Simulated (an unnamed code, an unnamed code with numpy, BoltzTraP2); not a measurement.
# Strain and the band edges of KLiF2 (invented, started as alpha-NaFeO2)

What does a small strain do to the gap and valleys of KLiF2 (invented, started as alpha-NaFeO2)? The cell was relaxed beforehand at this level; its volume lies 13.8 % under that of the starting entry.

Method: DFT LDA, scalar-relativistic, plane waves, PAW, in the unnamed code.

This is a report of a sequence of runs, with most program output left out.

## (1) The structure

It takes space group R-3m (No. 166, trigonal). Conventional cell: a = 3.166 Å, b = 3.166 Å, c = 16.488 Å, α = 90.00°, β = 90.00°, γ = 120.00°. Nearest to Li lie 6 F at 2.11 Å. Nearest to K lie 6 F at 2.49 Å. F has 3 Li at 2.11 Å and 3 K at 2.49 Å nearest. Farther neighbours and most contacts between anions are not listed.

As a file:

```cif
data_structure
_symmetry_space_group_name_H-M 'R-3m:H'
_symmetry_Int_Tables_number 166
_cell_length_a 3.1658
_cell_length_b 3.1658
_cell_length_c 16.4882
_cell_angle_alpha 90.000
_cell_angle_beta 90.000
_cell_angle_gamma 120.000
_cell_volume 143.11
loop_
_atom_site_label
_atom_site_type_symbol
_atom_site_symmetry_multiplicity
_atom_site_Wyckoff_symbol
_atom_site_fract_x
_atom_site_fract_y
_atom_site_fract_z
_atom_site_occupancy
Li1 Li 3 a 0.00000 0.00000 0.00000 1
K1 K 3 b 0.66667 0.33333 0.83333 1
F1 F 6 c 0.33333 0.66667 0.93596 1
```

## (2) Tighter thresholds

The runs that follow take small differences, which need a base closer to rest than an ordinary relaxation gives.

input.yaml reads:

```yaml
crystal:
  lattice:
    - [1.5828899521, 0.9138819399, 5.496078147]
    - [-1.5828899521, 0.9138819399, 5.496078147]
    - [0.0, -1.8277638799, 5.496078147]
  atoms:
    - { symbol: Li, position: [1.0, 0.0, 0.0] }
    - { symbol: K, position: [0.5, 0.5, 0.5] }
    - { symbol: F, position: [0.2692888395, 0.2692888395, 0.2692888395] }
    - { symbol: F, position: [0.7307111605, 0.7307111605, 0.7307111605] }
kpoints:
  mp_grid: { grid: [9, 9, 9] }
hamiltonian:
  xc: lda
scf:
  occupations: { method: fixed }
output:
  forces: true
  stress: true
  eigenvalues: true
relax:
  adjacent_minimum: "off"
  f_tol: 0.001
  max_steps: 60
  cell: { stress_tol: 0.01 }
```

On the command line:

```sh
> dft run input.yaml --threads 2 --pin off --max-ram 5120MiB --backend cpu --events-out ev --progress --plain --runs-dir out
```

The job ended after 6.4 s (2 threads of Arm Neoverse V2, shared host; peak memory 0.35 GiB).

Little changed from the start: no atom moved by 0.005 Å and no cell edge by 0.1 %.

This step gave:

```
free energy                         : -3290.9017 eV
pressure                            : -0.003725 GPa
energy per atom                     : -822.7254 eV
volume per atom                     : 11.92 Å³
VBM k                               : 0, 0, 0
CBM k                               : 0, 0, 0
gap on the ground-state mesh        : 6.792 eV
direct gap on the ground-state mesh : 6.792 eV
```

## (3) Effective masses

Central differences along 13 directions give the curvature at each extremum. Two step lengths are used, which the caption names.

input.yaml reads:

```yaml
crystal:
  lattice:
    - [1.5823243149, 0.9135553691, 5.4963102536]
    - [-1.5823243149, 0.9135553691, 5.4963102536]
    - [0.0, -1.8271107383, 5.4963102535]
  atoms:
    - { symbol: Li, position: [1.0, 0.0, 0.0] }
    - { symbol: K, position: [0.5, 0.5, 0.5] }
    - { symbol: F, position: [0.2693214079, 0.2693214079, 0.2693214079] }
    - { symbol: F, position: [0.7306785921, 0.7306785921, 0.7306785921] }
kpoints:
  mp_grid: { grid: [9, 9, 9] }
hamiltonian:
  xc: lda
scf:
  occupations: { method: gaussian, width: 0.01 }
  n_extra_bands: 10
output:
  eigenvalues: true
  eigenstates:
    kpoints:
      - [0.0, 0.0, 0.0]
      - [0.002014678, -0.002014678, 0.0]
      - [0.001163175, 0.001163175, -0.00232635]
      - [0.00699812, 0.00699812, 0.00699812]
      - [0.002247081, -0.000602104, -0.001644978]
      - [0.000602104, -0.002247081, 0.001644978]
      - [0.00637301, 0.003523825, 0.004948418]
      - [-0.003523825, -0.00637301, -0.004948418]
      [... 204 more points cut here ...]
checkpoint:
  read: start.run
  write: ck
  compress: false
  write_wavefunctions: false
  write_every: 100000
```

Run time: 4.6 s. Hardware: 2 threads; peak memory 0.35 GiB; 8.9 s of CPU time.

This step gave:

* gap: 6.792 eV
* least direct gap at the extrema: 6.792 eV

Principal masses from central differences at 0.008 and 0.03 1/Å; none where several bands meet, where no mass tensor could be fitted or where the gap at the point is too small for a parabola. Band extrema:

| band | point | k1 | k2 | k3 | valleys in the zone | degeneracy | E - E_VBM (eV) | direct gap there (eV) | m1 (m_e) | m2 (m_e) | m3 (m_e) | DOS mass of one valley (m_e) | conductivity mass (m_e) | non-parabolicity (1/eV) |
| --- | --- | --- | --- | --- | --- | --- | --- | --- | --- | --- | --- | --- | --- | --- |
| conduction | Γ | 0 | 0 | 0 | 1 | 1 | 6.792 | 6.792 | 0.55 | 0.553 | 0.862 | 0.64 | 0.627 | - |
| conduction | F | 0 | -0.5 | -0.5 | 3 | 1 | 7.681 | 8.132 | 0.517 | 1.11 | 13.6 | 1.98 | 1.03 | - |
| valence | Γ | 0 | 0 | 0 | 1 | 1 | 0 | 6.792 | 0.694 | 4.33 | 4.56 | 2.39 | 1.59 | - |
| valence | (0.24,0.38,0.64) | 0.2435 | 0.3806 | -0.3618 | 12 | 1 | -0.0996 | 8.722 | 1.25 | 4.21 | 9.71 | 3.71 | 2.63 | - |

The refined gap is 6.792 eV, within a few meV of the value on the ground-state mesh.

## (4) Strained cell: uniform, +0.5 %

Uniform scaling of the cell gives the volume potentials and the stiffness against it.

The cell differs from the one that the last finished run ended in (a 5.792 → 5.821 Å, b 5.792 → 5.821 Å, c 5.792 → 5.821 Å).

input.yaml reads:

```yaml
crystal:
  lattice:
    - [1.5902359364, 0.918123146, 5.5237918048]
    - [-1.5902359364, 0.918123146, 5.5237918048]
    - [0.0, -1.836246292, 5.5237918048]
  atoms:
    - { symbol: Li, position: [1.0, 0.0, 0.0] }
    - { symbol: K, position: [0.5, 0.5, 0.5] }
    - { symbol: F, position: [0.2693214079, 0.2693214079, 0.2693214079] }
    - { symbol: F, position: [0.7306785921, 0.7306785921, 0.7306785921] }
kpoints:
  mp_grid: { grid: [6, 6, 6] }
hamiltonian:
  xc: lda
scf:
  occupations: { method: gaussian, width: 0.01 }
  n_extra_bands: 7
output:
  forces: true
  stress: true
  eigenvalues: true
  eigenstates: { kpoints: [[0.0, 0.0, 0.0], [0.0, 0.0, 0.0]] }
  write_potential: true
  volumetric_format: npy
relax:
  adjacent_minimum: "off"
  f_tol: 0.002
  max_steps: 30
```

The job ended after 2.6 s (2 threads; peak memory 0.31 GiB).

No atom moved by 0.005 Å in the relaxation.

From the run's Fermi level; bands 1 to 13 are filled. Levels at the listed points:

| k1 | k2 | k3 | band 11 (eV) | band 12 (eV) | band 13 (eV) | band 14 (eV) | band 15 (eV) | band 16 (eV) |
| --- | --- | --- | --- | --- | --- | --- | --- | --- |
| 0 | 0 | 0 | -3.549 | -3.549 | -3.363 | 3.363 | 5.771 | 6.766 |
| 0 | 0 | 0 | -3.549 | -3.549 | -3.363 | 3.363 | 5.771 | 6.766 |

The pressure is -0.81 GPa.

## (5) Strained cell: uniform, -0.5 %

The same strain reversed: the difference of the two runs gives the linear term.

The cell differs from the one that the last finished run ended in (a 5.821 → 5.763 Å, b 5.821 → 5.763 Å, c 5.821 → 5.763 Å).

Edit input.yaml of step 4 so:

```diff
@@ -2,5 +2,5 @@
   lattice:
-    - [1.5902359364, 0.918123146, 5.5237918048]
-    - [-1.5902359364, 0.918123146, 5.5237918048]
-    - [0.0, -1.836246292, 5.5237918048]
+    - [1.5744126933, 0.9089875923, 5.4688287023]
+    - [-1.5744126933, 0.9089875923, 5.4688287023]
+    - [0.0, -1.8179751846, 5.4688287023]
   atoms:
```

Run time: 2.5 s. Hardware: 2 threads; peak memory 0.31 GiB.

No atom moved by 0.005 Å in the relaxation.

From the run's Fermi level; bands 1 to 13 are filled. Levels at the listed points:

| k1 | k2 | k3 | band 11 (eV) | band 12 (eV) | band 13 (eV) | band 14 (eV) | band 15 (eV) | band 16 (eV) |
| --- | --- | --- | --- | --- | --- | --- | --- | --- |
| 0 | 0 | 0 | -3.644 | -3.644 | -3.43 | 3.43 | 5.771 | 6.839 |
| 0 | 0 | 0 | -3.644 | -3.644 | -3.43 | 3.43 | 5.771 | 6.839 |

The pressure is 0.86 GPa.

## (6) Strained cell: along x, +0.5 %

A stretch along x gives the potentials and stresses for that axis.

Edit input.yaml of step 5 so:

```diff
@@ -2,5 +2,5 @@
   lattice:
-    - [1.5744126933, 0.9089875923, 5.4688287023]
-    - [-1.5744126933, 0.9089875923, 5.4688287023]
-    - [0.0, -1.8179751846, 5.4688287023]
+    - [1.5902359364, 0.9135553691, 5.4963102536]
+    - [-1.5902359364, 0.9135553691, 5.4963102536]
+    - [0.0, -1.8271107383, 5.4963102535]
   atoms:
```

The job ended after 5 s (2 threads; peak memory 0.34 GiB).

Step by step:

| step | energy less that of the first step (eV) | largest force component (eV/Å) |
| --- | --- | --- |
| 1 | 0.0000 | 0.0148 |
| 2 | -0.0001 | 0.0107 |
| 3 | -0.0001 | 0.0008 |

The run keeps the 4 symmetry operations that it works with, so distortions that break them were not tested.

Final coordinates:

```cif
data_structure
_symmetry_space_group_name_H-M 'P 1'
_symmetry_Int_Tables_number 1
_cell_length_a 5.7942
_cell_length_b 5.7942
_cell_length_c 5.7920
_cell_angle_alpha 31.743
_cell_angle_beta 31.743
_cell_angle_gamma 31.859
_cell_volume 47.91
loop_
_atom_site_label
_atom_site_type_symbol
_atom_site_fract_x
_atom_site_fract_y
_atom_site_fract_z
_atom_site_occupancy
Li1 Li 0.00000 0.00000 0.00000 1
K2 K 0.50000 0.50000 0.50000 1
F3 F 0.26823 0.26823 0.27129 1
F4 F 0.73177 0.73177 0.72871 1
```

From the run's Fermi level; bands 1 to 13 are filled. Levels at the listed points:

| k1 | k2 | k3 | band 11 (eV) | band 12 (eV) | band 13 (eV) | band 14 (eV) | band 15 (eV) | band 16 (eV) |
| --- | --- | --- | --- | --- | --- | --- | --- | --- |
| 0 | 0 | 0 | -3.589 | -3.585 | -3.386 | 3.386 | 5.777 | 6.786 |
| 0 | 0 | 0 | -3.589 | -3.585 | -3.386 | 3.386 | 5.777 | 6.786 |

From the first step to the last the energy fell by 0.000 eV, and the largest move was 0.006 Å (F4 and 1 other atom alike).

## (7) Strained cell: along x, -0.5 %

The opposite sign, so that central differences cancel the even orders.

Edit input.yaml of step 6 so:

```diff
@@ -2,4 +2,4 @@
   lattice:
-    - [1.5902359364, 0.9135553691, 5.4963102536]
-    - [-1.5902359364, 0.9135553691, 5.4963102536]
+    - [1.5744126933, 0.9135553691, 5.4963102536]
+    - [-1.5744126933, 0.9135553691, 5.4963102536]
     - [0.0, -1.8271107383, 5.4963102535]
```

The job ended after 4.8 s (2 threads; peak memory 0.34 GiB).

Relaxation path:

| step | energy less that of the first step (eV) | largest force component (eV/Å) |
| --- | --- | --- |
| 1 | 0.0000 | 0.0149 |
| 2 | -0.0001 | 0.0108 |
| 3 | -0.0001 | 0.0008 |

Forces are held to the 4 operations that the run works with; a distortion that breaks them can't arise in this run.

Final coordinates:

```
Li K F
1.0
     1.57441    0.91356    5.49631
    -1.57441    0.91356    5.49631
     0.00000   -1.82711    5.49631
Li K F
1 1 2
Direct
  0.00000 0.00000 0.00000
  0.50000 0.50000 0.50000
  0.27039 0.27039 0.26739
  0.72961 0.72961 0.73261
```

From the run's Fermi level; bands 1 to 13 are filled. Levels at the listed points:

| k1 | k2 | k3 | band 11 (eV) | band 12 (eV) | band 13 (eV) | band 14 (eV) | band 15 (eV) | band 16 (eV) |
| --- | --- | --- | --- | --- | --- | --- | --- | --- |
| 0 | 0 | 0 | -3.607 | -3.603 | -3.406 | 3.406 | 5.764 | 6.82 |
| 0 | 0 | 0 | -3.607 | -3.603 | -3.406 | 3.406 | 5.764 | 6.82 |

## (8) Strained cell: along z, +0.5 %

A stretch along z gives the potentials and stresses for that axis.

Edit input.yaml of step 7 so:

```diff
@@ -2,5 +2,5 @@
   lattice:
-    - [1.5744126933, 0.9135553691, 5.4963102536]
-    - [-1.5744126933, 0.9135553691, 5.4963102536]
-    - [0.0, -1.8271107383, 5.4963102535]
+    - [1.5823243149, 0.9135553691, 5.5237918048]
+    - [-1.5823243149, 0.9135553691, 5.5237918048]
+    - [0.0, -1.8271107383, 5.5237918048]
   atoms:
```

Elapsed: 2 s, on 2 threads; peak memory 0.31 GiB.

From the run's Fermi level; bands 1 to 13 are filled. Levels at the listed points:

| k1 | k2 | k3 | band 11 (eV) | band 12 (eV) | band 13 (eV) | band 14 (eV) | band 15 (eV) | band 16 (eV) |
| --- | --- | --- | --- | --- | --- | --- | --- | --- |
| 0 | 0 | 0 | -3.566 | -3.566 | -3.382 | 3.382 | 5.758 | 6.8 |
| 0 | 0 | 0 | -3.566 | -3.566 | -3.382 | 3.382 | 5.758 | 6.8 |

## (9) Strained cell: along z, -0.5 %

Edit input.yaml of step 8 so:

```diff
@@ -2,5 +2,5 @@
   lattice:
-    - [1.5823243149, 0.9135553691, 5.5237918048]
-    - [-1.5823243149, 0.9135553691, 5.5237918048]
-    - [0.0, -1.8271107383, 5.5237918048]
+    - [1.5823243149, 0.9135553691, 5.4688287023]
+    - [-1.5823243149, 0.9135553691, 5.4688287023]
+    - [0.0, -1.8271107383, 5.4688287023]
   atoms:
```

Elapsed: 2.4 s, on 2 threads; peak memory 0.31 GiB.

From the run's Fermi level; bands 1 to 13 are filled. Levels at the listed points:

| k1 | k2 | k3 | band 11 (eV) | band 12 (eV) | band 13 (eV) | band 14 (eV) | band 15 (eV) | band 16 (eV) |
| --- | --- | --- | --- | --- | --- | --- | --- | --- |
| 0 | 0 | 0 | -3.625 | -3.625 | -3.409 | 3.409 | 5.784 | 6.805 |
| 0 | 0 | 0 | -3.625 | -3.625 | -3.409 | 3.409 | 5.784 | 6.805 |

## (10) Deformation potentials

Levels of different cells share no zero. Differences between bands need none; single edges are taken against a deep semicore band.

This step: DFT LDA, scalar-relativistic, plane waves, PAW (unnamed code with numpy post-processing).

Numbers from this step:

```
modulus for uniform scaling (Voigt)     : 55.6 GPa
conduction volume potential             : -1.514 eV, from the deepest semicore band
valence volume potential                : 2.952 eV, from the deepest semicore band
longitudinal constants                  : 61.7, 61.7, 123.9 GPa, along x, y and z of the run's Cartesian frame, ions relaxed
effective acoustic potentials           : 4.18, 3.3 eV, electrons and holes, as the scattering model takes them: the volume part, with a shear part where a uniaxial potential or b and d were obtained; below cubic symmetry the r.m.s. over the strain directions that were run, each counted once
bulk modulus                            : 53 GPa
volume deformation potential of the gap : -4.467 eV, dE_gap/dlnV
pressure coefficient of the gap         : 80.2 meV/GPa
```

Central differences at +-0.005; hydro per unit volume strain; mean over a degenerate set; potential at the nuclei: smooth potential under a Gaussian of 0.2 Å, mean over atoms; neither reference gives absolute potentials. Deformation, by row:

| strain | band | point | kx (Å⁻¹) | ky (Å⁻¹) | kz (Å⁻¹) | dE/d(strain), from the electrostatic potential at the nuclei (eV) | the same from the deepest semicore band (eV) | lowest branch less the mean (eV) | highest branch less the mean (eV) |
| --- | --- | --- | --- | --- | --- | --- | --- | --- | --- |
| hydro | conduction | Γ | 0 | 0 | 0 | - | -1.514 | - | - |
| hydro | valence | Γ | 0 | 0 | 0 | - | 2.952 | - | - |
| xx | conduction | Γ | 0 | 0 | 0 | - | 0.662 | - | - |
| xx | valence | Γ | 0 | 0 | 0 | - | 4.642 | - | - |
| zz | conduction | Γ | 0 | 0 | 0 | - | -5.875 | - | - |
| zz | valence | Γ | 0 | 0 | 0 | - | -0.49 | - | - |

One per cent more volume, by uniform scaling, moves the gap of 6.79 eV by -45 meV.

## (11) Outcome

```yaml
modulus_for_uniform_scaling_voigt: 55.6 GPa
conduction_volume_potential: -1.514 eV, from the deepest semicore band
valence_volume_potential: 2.952 eV, from the deepest semicore band
longitudinal_constants: 61.7, 61.7, 123.9 GPa, along x, y and z of the run's Cartesian frame, ions relaxed
effective_acoustic_potentials: 4.18, 3.3 eV, electrons and holes, as the scattering model takes them: the volume part, with a shear part where a uniaxial potential or b and d were obtained; below cubic symmetry the r.m.s. over the strain directions that were run, each counted once
bulk_modulus: 53 GPa
volume_deformation_potential_of_the_gap: -4.467 eV, dE_gap/dlnV
pressure_coefficient_of_the_gap: 80.2 meV/GPa
```

In words: The gap changes by -4.47 eV per unit of uniform volume strain, and by 80 meV per GPa of hydrostatic pressure. Uniform shrinking of the cell opens the gap. Differences between bands need no reference. Shifts of a single edge depend on the reference, and the one used here is not absolute. The structure was built on a prototype and is not known to exist; its stability against other structures was not tested. Principal masses come from a fit over all directions and scatter against single directions by up to about 15 % where the bands are not parabolic. Heavy hole masses rest on level differences of a few meV, which the changing plane-wave count disturbs at this cutoff; they can be off by a quarter. Below cubic symmetry pressure strains the axes unequally, so the pressure coefficient is built from the potentials along the axes and differs from −a/B.

[Launcher and loader lines and one remark on files are left out of these logs.]

[Logs are printed without paths, hosts, clocks, repeated set-up lines and the standing remarks that a program may print on its own settings, such as how far it seeks lower states.]

[Hosts, paths, dates, database ids (printed as entryN), source tags and the programs' standing remarks are cut or masked in the printed files.]
